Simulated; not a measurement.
Computed results, one entry a study.

```json
{"subject": "1T-MnI2 bilayer (AA) in a perpendicular field", "lattice_ang": [[4.0579, 0.0, 0.0], [-2.029, 3.5142, 0.0], [0.0, 0.0, 27.8952]], "atoms": [["I", 0.6667, 0.3333, 0.3226], ["Mn", 0.0, 0.0, 0.3827], ["I", 0.3333, 0.6667, 0.4426], ["I", 0.6667, 0.3333, 0.5574], ["Mn", 1.0, 1.0, 0.6173], ["I", 0.3333, 0.6667, 0.6774]], "method": "plane-wave DFT, PBEsol+U-D3(BJ), built-in PAW (and 2 further levels or steps)", "program": "unnamed code", "settings_of_one_run": "cutoff 420 eV, 12×12×1 k-mesh, smearing width 0.05 eV, collinear spin, 2 layers, stack 1T-MnI2 bilayer (AA), PAW set soft 2, Hubbard terms Mn d U_eff 4 eV, starting moments 0.05 4.59 0.05 -0.05 -4.59 -0.05 μB", "cost": "11 runs, 35 min in all on 4 threads of Arm Neoverse V1, shared host (the runs of this entry)", "notes": "The run is spin-polarised, with a total moment of 0.00 μB a cell (absolute 9.97). The program’s warnings: xc potential rough in thin density. Semilocal functionals give gaps that are too small, and excitons are not included. Spin-orbit coupling is left out, which matters for the bands of elements this heavy.", "results": {"gap_without_field": "2.56 eV", "ionisation_energy_upper_face": "5.79 eV", "electron_affinity_upper_face": "3.23 eV", "equivalent_conductor_thickness_atoms_held": "10.6 Å", "equivalent_conductor_thickness_atoms_relaxed": "11.0 Å"}}
```

[Logs are printed without paths, hosts, clocks, repeated set-up lines and the standing remarks that a program may print on its own settings, such as how far it seeks lower states.]

[Hosts, paths, dates, database ids (printed as entryN), source tags and the programs' standing remarks are cut or masked in the printed files.]

[Maps of the electrostatic potential energy from the program leave out the sawtooth potential of an applied field or a dipole correction, so their vacuum need not be flat; planar profiles and work functions include it.]
